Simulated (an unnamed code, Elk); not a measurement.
# How far do independent atoms describe CoHOF?

Structure refinements treat a crystal as free atoms side by side. For a made-up structure of CoHOF (cell and positions from a PBE relaxation) the runs below show what the calculated density changes in F(hkl).

Program: Elk 11.2.3 (patched build). Level of theory: DFT, PBE, all-electron APW+lo, Dirac cores, scalar-relativistic bands, static density, ferromagnetic start. Results are calculated unless marked as measured.

The structure was built from a prototype and need not be the compound's stable phase.

## Step 1: Set-up

It takes space group P6_3mc (No. 186, hexagonal). Conventional cell: a = 3.178 Å, b = 3.178 Å, c = 9.335 Å, α = 90.00°, β = 90.00°, γ = 120.00°. Nearest to Co lie 3 O at 2.03 Å and 3 F at 2.18 Å. F has 3 Co at 2.18 Å nearest. Nearest to O lie 1 H at 0.98 Å and 3 Co at 2.03 Å. Nearest to H lie 1 O at 0.98 Å. Farther neighbours and most contacts between anions are not listed.

## Step 2: Ground state and structure factors

An all-electron density is needed, since X-rays see the cores too. Task 0 finds the density and task 195 Fourier-transforms it; tshift is off so that phases refer to the origin typed.

elk.in

```
tasks
  0
  195
  196

xctype
  20

spinpol
  .true.

rgkmax
  7.0

gmaxvr
  14.0

lmaxo
  7

lmaxapw
  8

swidth
  0.002

tshift
  .false.

ramdisk
  .false.

hmaxvr
  5.5

maxscl
  120

epspot
  1e-06

reducebf
  0.8

sppath
  './'

avec
  6.00552708462 0.00000000000 0.00000000000
  -3.00276354231 5.20093901840 0.00000000000
  0.00000000000 0.00000000000 17.64068454671

atoms
  4
  'Co.in'
  2
  0.6666666667 0.3333333333 0.4892715097   0.000000 0.000000 -0.125000
  0.3333333333 0.6666666667 -0.0107284903   0.000000 0.000000 -0.125000
  'F.in'
  2
  0.6666666667 0.3333333333 0.8634074568   0.000000 0.000000 0.000000
  0.3333333333 0.6666666667 0.3634074568   0.000000 0.000000 0.000000
  'O.in'
  2
  -0.0000000000 -0.0000000000 0.5835031774   0.000000 0.000000 0.000000
  0.0000000000 0.0000000000 0.0835031774   0.000000 0.000000 0.000000
  'H.in'
  2
  -0.0000000000 -0.0000000000 0.6880178561   0.000000 0.000000 0.000000
  0.0000000000 0.0000000000 0.1880178561   0.000000 0.000000 0.000000

ngridk
  7 7 2
```

Command:

```bash
$ OMP_NUM_THREADS=4 elk
```

Numbers of over 12 decimals in the logs are rounded to 6 here.

The log of the run:

```text
┌─────────────────────────┐
│ Elk code version 11.2.3 │
└─────────────────────────┘

All units are atomic (Hartree, Bohr, etc.)

┌─────────────────────────────────────────────────┐
│ Ground-state run starting from atomic densities │
└─────────────────────────────────────────────────┘

Lattice vectors :
   6.005527085       0.000000000       0.000000000
  -3.002763542       5.200939018       0.000000000
   0.000000000       0.000000000       17.64068455

Reciprocal lattice vectors :
   1.046233781      0.6040433550      -0.000000000
   0.000000000       1.208086710       0.000000000
   0.000000000      -0.000000000      0.3561758213

Unit cell volume      :    550.9958471
Brillouin zone volume :   0.4501852687

Muffin-tin inner radius fraction :   0.1000000000E-01

Nuclei treated as point charges

Species : 1 (Co)
 parameters loaded from : Co.in
 name : cobalt
 nuclear charge    :   -27.00000000
 electronic charge :    27.00000000
 atomic mass :    107428.6517
 muffin-tin radius :    2.218515077
 number of radial points in muffin-tin :    993
 inner part over the whole radius :   0.9915634477E-02
 number on inner part of muffin-tin    :    699
 approximate nuclear radius :   0.7243775530E-04
 number of mesh points to nuclear radius :    335
 atomic positions (lattice), magnetic fields (Cartesian) :
  1 :   0.66666667  0.33333333  0.48927151    0.00000000  0.00000000 -0.12500000
  2 :   0.33333333  0.66666667  0.98927151    0.00000000  0.00000000 -0.12500000

Species : 2 (F)
 parameters loaded from : F.in
 name : fluorine
 nuclear charge    :   -9.000000000
 electronic charge :    9.000000000
 atomic mass :    34631.97045
 muffin-tin radius :    1.848762565
 number of radial points in muffin-tin :    593
 inner part over the whole radius :   0.9941561250E-02
 number on inner part of muffin-tin    :    409
 approximate nuclear radius :   0.5278478738E-04
 number of mesh points to nuclear radius :    175
 atomic positions (lattice), magnetic fields (Cartesian) :
  1 :   0.66666667  0.33333333  0.86340746    0.00000000  0.00000000  0.00000000
  2 :   0.33333333  0.66666667  0.36340746    0.00000000  0.00000000  0.00000000

Species : 3 (O)
 parameters loaded from : O.in
 name : oxygen
 nuclear charge    :   -8.000000000
 electronic charge :    8.000000000
 atomic mass :    29165.12205
 muffin-tin radius :    1.008962144
 number of radial points in muffin-tin :    593
 inner part over the whole radius :   0.9853392411E-02
 number on inner part of muffin-tin    :    400
 approximate nuclear radius :   0.5115538663E-04
 number of mesh points to nuclear radius :    180
 atomic positions (lattice), magnetic fields (Cartesian) :
  1 :   0.00000000  0.00000000  0.58350318    0.00000000  0.00000000  0.00000000
  2 :   0.00000000  0.00000000  0.08350318    0.00000000  0.00000000  0.00000000

Species : 4 (H)
 parameters loaded from : H.in
 name : hydrogen
 nuclear charge    :   -1.000000000
 electronic charge :    1.000000000
 atomic mass :    1837.362221
 muffin-tin radius :   0.7847483339
 number of radial points in muffin-tin :    393
 inner part over the whole radius :   0.9727029004E-02
 number on inner part of muffin-tin    :    252
 approximate nuclear radius :   0.2766748019E-04
 number of mesh points to nuclear radius :     81
 atomic positions (lattice), magnetic fields (Cartesian) :
  1 :   0.00000000  0.00000000  0.68801786    0.00000000  0.00000000  0.00000000
  2 :   0.00000000  0.00000000  0.18801786    0.00000000  0.00000000  0.00000000

Total number of atoms per unit cell :    8
Total muffin-tin volume :    157.0665265
 ratio of muffin-tin to unit cell volume :   0.2850593655

Spin treatment :
 spin-polarised
 global magnetic field (Cartesian) :    0.000000000       0.000000000       0.000000000
 collinear magnetisation in z-direction

Number of Bravais lattice symmetries :   24
Number of crystal symmetries         :   12
Crystal has no inversion symmetry
Complex Hermitian eigensolver will be used

k-point grid :      7     7     2
[...]
Coulomb potential           :     -4767.4653486936
 nuclear-nuclear             :     -430.10710513493
 electron-nuclear            :     -6701.9819039441
 Hartree                     :      972.66086584303
 Madelung                    :     -3775.6954688892
 xc potential                :     -204.41814919676
 xc effective B-field        :    -0.379690
 external B-field            :      0.000000
 exchange                    :     -154.31118963411
 correlation                 :     -3.719717
 electron entropic           :    -0.20232103564664E-03
 total energy                :     -3138.3781398591
 (external B-field energy excluded from total)

Density of states at Fermi energy :    8.272841985
 (states/Hartree/unit cell)

Estimated indirect band gap :   0.1736638350E-01
 from k-point 7 to k-point 8
Estimated direct band gap   :   0.1824786654E-01
 at k-point 8

Charges :
 core                        :    32.00000000
 valence                     :    58.00000000
 interstitial                :    11.29414495
 muffin-tins (core leakage)
  species : 1 (Co)
[...]
species : 2 (F)
[...]
species : 3 (O)
[...]
species : 4 (H)
   atom 1                    :   0.3364084927     (   0.000000000    )
   atom 2                    :   0.3364084927     (   0.000000000    )
 total in muffin-tins        :    78.70585505
 total calculated charge     :    89.99737235
 total charge                :    90.00000000
 error                       :   0.2627645469E-02

Moments :
 interstitial                :   0.2647671005
 muffin-tins
  species : 1 (Co)
[...]
species : 2 (F)
[...]
species : 3 (O)
[...]
species : 4 (H)
[...]
total in muffin-tins        :    5.735215145
 total moment                :    5.999982246

RMS change in Kohn-Sham potential (target) :   0.6260094959E-06 (  0.1000000000E-05)
Absolute change in total energy (target)   :   0.2363103704E-05 (  0.1000000000E-03)

Convergence targets achieved

┌──────────────────┐
│ Loop number : 49 │
└──────────────────┘

Energies :
 Fermi                       :     0.133926
 sum of occupied eigenvalues :     -1793.1820765704
 electron kinetic            :      3179.0811119078
 core electron kinetic       :      2823.7408171531
 Coulomb                     :     -6159.4281438151
 Coulomb potential           :     -4767.4653482073
 nuclear-nuclear             :     -430.10710513493
 electron-nuclear            :     -6701.9819055874
 Hartree                     :      972.66086690718
 Madelung                    :     -3775.6954697115
 xc potential                :     -204.41814978319
 xc effective B-field        :    -0.379690
 external B-field            :      0.000000
 exchange                    :     -154.31118966533
 correlation                 :     -3.719717
 electron entropic           :    -0.20232118421418E-03
 total energy                :     -3138.3781408668
 (external B-field energy excluded from total)

Density of states at Fermi energy :    8.272848860
 (states/Hartree/unit cell)

Estimated indirect band gap :   0.1736637933E-01
 from k-point 7 to k-point 8
Estimated direct band gap   :   0.1824786529E-01
 at k-point 8

Charges :
 core                        :    32.00000000
 valence                     :    58.00000000
 interstitial                :    11.29414495
 muffin-tins (core leakage)
  species : 1 (Co)
[...]
species : 2 (F)
[...]
atom 2                    :    8.757508231     ( -0.2890129376E-06)
  species : 3 (O)
   atom 1                    :    4.801872090     (  0.1336052794E-03)
   atom 2                    :    4.801872090     (  0.1336052794E-03)
  species : 4 (H)
   atom 1                    :   0.3364084926     (   0.000000000    )
   atom 2                    :   0.3364084926     (   0.000000000    )
 total in muffin-tins        :    78.70585505
 total calculated charge     :    89.99737235
 total charge                :    90.00000000
 error                       :   0.2627645447E-02

Moments :
 interstitial                :   0.2647670889
 muffin-tins
  species : 1 (Co)
[...]
species : 2 (F)
[...]
species : 3 (O)
[...]
atom 2                    :   0.1017436123
  species : 4 (H)
   atom 1                    :   0.2567593051E-02
   atom 2                    :   0.2567593051E-02
 total in muffin-tins        :    5.735215157
 total moment                :    5.999982246

┌──────────────────────────────┐
│ Self-consistent loop stopped │
└──────────────────────────────┘

Warning : core states of species 1 leak from the muffin-tin :   0.1172324607E-02

Warning : core states of species 3 leak from the muffin-tin :   0.1336052794E-03

Wrote STATE.OUT
```

Run time: 14 min. Hardware: 4 threads of Arm Neoverse V2, shared host; peak memory 0.62 GiB; 53 min of CPU time.

SFACRHO.OUT:

```text

h k l indices transformed by vhmat matrix:
   1.000000000       0.000000000       0.000000000    
   0.000000000       1.000000000       0.000000000    
   0.000000000       0.000000000       1.000000000    

      h      k      l  multipl.   |H|            Re(F)            Im(F)           |F|

      0      0      0      1   0.0000000       90.000001      0.38842780E-15   90.000001    
      0      0      1      1  0.35617582     -0.12459334E-13 -0.29921816E-13  0.32412191E-13
      0      0     -1      1  0.35617582     -0.13355420E-13  0.30437066E-13  0.33238265E-13
      0      0     -2      1  0.71235164       52.606563       9.2945857       53.421343    
      0      0      2      1  0.71235164       52.606563      -9.2945857       53.421343    
      0      0      3      1   1.0685275     -0.18198020E-13 -0.28181915E-13  0.33546808E-13
      0      0     -3      1   1.0685275     -0.18698335E-13  0.28124043E-13  0.33772615E-13
      0     -1      0      3   1.2080867      -15.661121     -0.46172033E-14   15.661121    
      0      1      0      3   1.2080867      -15.661121      0.42278690E-14   15.661121    
      1     -1     -1      3   1.2594978      -6.7842647      -29.103694       29.883963    
      1     -1      1      3   1.2594978       6.7842647      -29.103694       29.883963    
      1      0     -1      3   1.2594978       6.7842647       29.103694       29.883963    
     -1      1      1      3   1.2594978      -6.7842647       29.103694       29.883963    
      0      1     -2      3   1.4024687      -14.444762      -19.773461       24.487567    
      0     -1      2      3   1.4024687      -14.444762       19.773461       24.487567    
     -1      1     -2      3   1.4024687      -14.444762      -19.773461       24.487567    
      0      1      2      3   1.4024687      -14.444762       19.773461       24.487567    
      0      0     -4      1   1.4247033       21.427025      -1.9068064       21.511701
```

Elk indexes on the primitive cell of elk.in and gives |H| = 4π sin θ/λ in inverse bohr. Below, one row stands for each form hkl of the conventional cell (m members, Friedel mates merged), F is for one primitive cell and the density is static (no thermal factor). Free-atom factors are Waasmaier and Kirfel's, and R is Σm||F|−|F'||/Σm|F|. Elk warned that it couldn't find a linearisation energy, which lowers the accuracy of some states in this run and its variants.

| hkl | m | sin θ/λ (Å⁻¹) | abs F, DFT | neutral atoms | diff. | abs of complex diff. |
| --- | --- | --- | --- | --- | --- | --- |
| 001 | 2 | 0.054 | 0.000 | 0.000 | +0.000 | 0.000 |
| 002 | 2 | 0.107 | 53.421 | 52.970 | +0.451 | 0.465 |
| 003 | 2 | 0.161 | 0.000 | 0.000 | +0.000 | 0.000 |
| 100 | 6 | 0.182 | 15.661 | 15.827 | -0.166 | 0.166 |
| 101 | 12 | 0.189 | 29.884 | 30.015 | -0.131 | 0.320 |
| 102 | 12 | 0.211 | 24.488 | 24.321 | +0.167 | 0.593 |
| 004 | 2 | 0.214 | 21.512 | 21.949 | -0.437 | 0.894 |
| 103 | 12 | 0.242 | 42.248 | 42.050 | +0.198 | 0.216 |
| 005 | 2 | 0.268 | 0.000 | 0.000 | +0.000 | 0.000 |
| 104 | 12 | 0.281 | 20.064 | 19.810 | +0.253 | 0.257 |
| 110 | 6 | 0.315 | 52.390 | 52.408 | -0.018 | 0.018 |
| 111 | 12 | 0.319 | 0.000 | 0.000 | +0.000 | 0.000 |
| 006 | 2 | 0.321 | 28.279 | 28.350 | -0.070 | 0.156 |
| 105 | 12 | 0.324 | 35.568 | 35.474 | +0.094 | 0.098 |
| 112 | 12 | 0.332 | 35.683 | 35.777 | -0.094 | 0.116 |
| 113 | 12 | 0.353 | 0.000 | 0.000 | +0.000 | 0.000 |
| 200 | 6 | 0.363 | 12.793 | 12.895 | -0.102 | 0.102 |
| 201 | 12 | 0.367 | 22.454 | 22.604 | -0.150 | 0.155 |

## Step 3: The magnetisation density

The same run holds the spin density, and task 196 transforms it. The order is that of the start, and no other was tried.

SFACMAG_1.OUT:

```text

h k l indices transformed by vhmat matrix:
   1.000000000       0.000000000       0.000000000    
   0.000000000       1.000000000       0.000000000    
   0.000000000       0.000000000       1.000000000    

      h      k      l  multipl.   |H|            Re(F)            Im(F)           |F|

      0      0      0      1   0.0000000       5.9999824      0.93291072E-17   5.9999824    
      0      0      1      1  0.35617582     -0.77965637E-15 -0.24813308E-14  0.26009357E-14
      0      0     -1      1  0.35617582     -0.77907298E-15  0.25076416E-14  0.26258753E-14
      0      0     -2      1  0.71235164       4.9125902      0.56582946       4.9450688    
      0      0      2      1  0.71235164       4.9125902     -0.56582946       4.9450688    
      0      0      3      1   1.0685275     -0.10403002E-14 -0.41591591E-14  0.42872869E-14
      0      0     -3      1   1.0685275     -0.12788482E-14  0.40990554E-14  0.42939152E-14
      0     -1      0      3   1.2080867      -1.9622266     -0.11012107E-14   1.9622266    
      0      1      0      3   1.2080867      -1.9622266      0.11074810E-14   1.9622266    
      1     -1     -1      3   1.2594978      0.13280209      -3.4716055       3.4741447    
      1     -1      1      3   1.2594978     -0.13280209      -3.4716055       3.4741447    
      1      0     -1      3   1.2594978     -0.13280209       3.4716055       3.4741447    
     -1      1      1      3   1.2594978      0.13280209       3.4716055       3.4741447    
      0      1     -2      3   1.4024687      -1.7816731     -0.57279766       1.8714850    
      0     -1      2      3   1.4024687      -1.7816731      0.57279766       1.8714850    
     -1      1     -2      3   1.4024687      -1.7816731     -0.57279766       1.8714850
```

The total moment is 6.00 μB a cell; sphere moments: Co1 +2.66, Co2 +2.66, F3 +0.10, F4 +0.10, O5 +0.10, O6 +0.10, H7 0.00, H8 0.00 μB. Polarised neutrons measure spin and orbital magnetisation together; without spin-orbit coupling the run gives the spin part:

| hkl | sin θ/λ (Å⁻¹) | abs F_M (μB) |
| --- | --- | --- |
| 001 | 0.054 | 0.000 |
| 002 | 0.107 | 4.945 |
| 003 | 0.161 | 0.000 |
| 100 | 0.182 | 1.962 |
| 101 | 0.189 | 3.474 |
| 102 | 0.211 | 1.872 |
| 004 | 0.214 | 3.332 |
| 103 | 0.242 | 3.001 |
| 005 | 0.268 | 0.000 |
| 104 | 0.281 | 1.532 |
| 110 | 0.315 | 2.979 |
| 111 | 0.319 | 0.000 |
| 006 | 0.321 | 2.305 |
| 105 | 0.324 | 2.131 |

## Step 4: The highest occupied states alone

An energy window below the Fermi level keeps the highest occupied states, to see at which angles they scatter; shallow core shells can lie inside it and anion s states outside. No new self-consistency is needed.

Changes to elk.in since step 2:

```diff
@@ -1,5 +1,3 @@
 tasks
-  0
   195
-  196
 
@@ -44,2 +42,5 @@
 
+wsfac
+  -0.233570 0.433930
+
 sppath
```

Command:

```bash
$ OMP_NUM_THREADS=4 elk
```

The log of the run:

```text
┌─────────────────────────────────┐
│ Elk code version 11.2.3 started │
└─────────────────────────────────┘

Info(readinput): the functional depends on the density's gradient
 muffin-tin radial points multiplied by    2.00000
 (not where nrmtscf is given)

┌────────────────────┐
│ Current task : 195 │
└────────────────────┘
Info(checkmt): changed muffin-tin radius of species 1 (Co) from   2.4000 to   2.2185
Info(checkmt): changed muffin-tin radius of species 2 (F) from   2.0000 to   1.8488
Info(checkmt): changed muffin-tin radius of species 3 (O) from   1.8000 to   1.0090
Info(checkmt): changed muffin-tin radius of species 4 (H) from   1.4000 to   0.7847

Warning(linengy): could not find 1 linearisation energies in s.c. loop 1

Info(sfacrho): density structure factors written to SFACRHO.OUT

 Energy window :  -0.2335700000      0.4339300000

┌──────────────────┐
│ Elk code stopped │
└──────────────────┘
```

It took 9.8 s on 4 threads; peak memory 0.29 GiB; 15 s of CPU time.

States within 10 eV below the Fermi level hold 38.00 electrons; any levels below the window count with the cores. Their amplitudes can exceed the total, where window and core parts have opposite phase:

| hkl | sin θ/λ (Å⁻¹) | abs F, window | abs F, all |
| --- | --- | --- | --- |
| 001 | 0.054 | 0.000 | 0.000 |
| 002 | 0.107 | 16.303 | 53.421 |
| 003 | 0.161 | 0.000 | 0.000 |
| 100 | 0.182 | 2.369 | 15.661 |
| 101 | 0.189 | 6.307 | 29.884 |
| 102 | 0.211 | 8.905 | 24.488 |
| 004 | 0.214 | 4.093 | 21.512 |
| 103 | 0.242 | 11.460 | 42.248 |
| 005 | 0.268 | 0.000 | 0.000 |
| 104 | 0.281 | 3.994 | 20.064 |

## Step 5: Another try

In this try the input is made faulty on purpose, to show what that does.

The input is changed as shown.

Changes to elk.in since step 4:

```diff
@@ -1,3 +1,5 @@
 tasks
+  0
   195
+  196
 
@@ -34,3 +36,3 @@
 maxscl
-  120
+  3
 
@@ -41,5 +43,2 @@
   0.8
-
-wsfac
-  -0.233570 0.433930
```

Command:

```bash
$ OMP_NUM_THREADS=4 elk
```

The log of the run:

```text
┌─────────────────────────┐
│ Elk code version 11.2.3 │
└─────────────────────────┘

All units are atomic (Hartree, Bohr, etc.)

┌─────────────────────────────────────────────────┐
│ Ground-state run starting from atomic densities │
└─────────────────────────────────────────────────┘

Lattice vectors :
   6.005527085       0.000000000       0.000000000
  -3.002763542       5.200939018       0.000000000
   0.000000000       0.000000000       17.64068455

Reciprocal lattice vectors :
   1.046233781      0.6040433550      -0.000000000
[...]
muffin-tins
  species : 1 (Co)
[...]
species : 2 (F)
[...]
species : 3 (O)
[...]
species : 4 (H)
   atom 1                    :   0.1151370356E-02
   atom 2                    :   0.1151370356E-02
 total in muffin-tins        :    5.824830958
 total moment                :    5.999995961

┌──────────────────────────────┐
│ Self-consistent loop stopped │
└──────────────────────────────┘

Warning : core states of species 1 leak from the muffin-tin :   0.1178921757E-02

Warning : core states of species 3 leak from the muffin-tin :   0.1338344027E-03

Wrote STATE.OUT
[key lines of the parts left out:]
total energy                :     -3142.6095343849
```

Run time: 65 s. Hardware: 4 threads; peak memory 0.53 GiB.

No converged result was reached; the numbers in the log don't describe the system.

The fault put into the input: too few SCF loops.

(Continued in part 2 of 2.)

[Logs are printed without paths, hosts, clocks, repeated set-up lines and the standing remarks that a program may print on its own settings, such as how far it seeks lower states.]

[Hosts, paths, dates, database ids (printed as entryN), source tags and the programs' standing remarks are cut or masked in the printed files.]
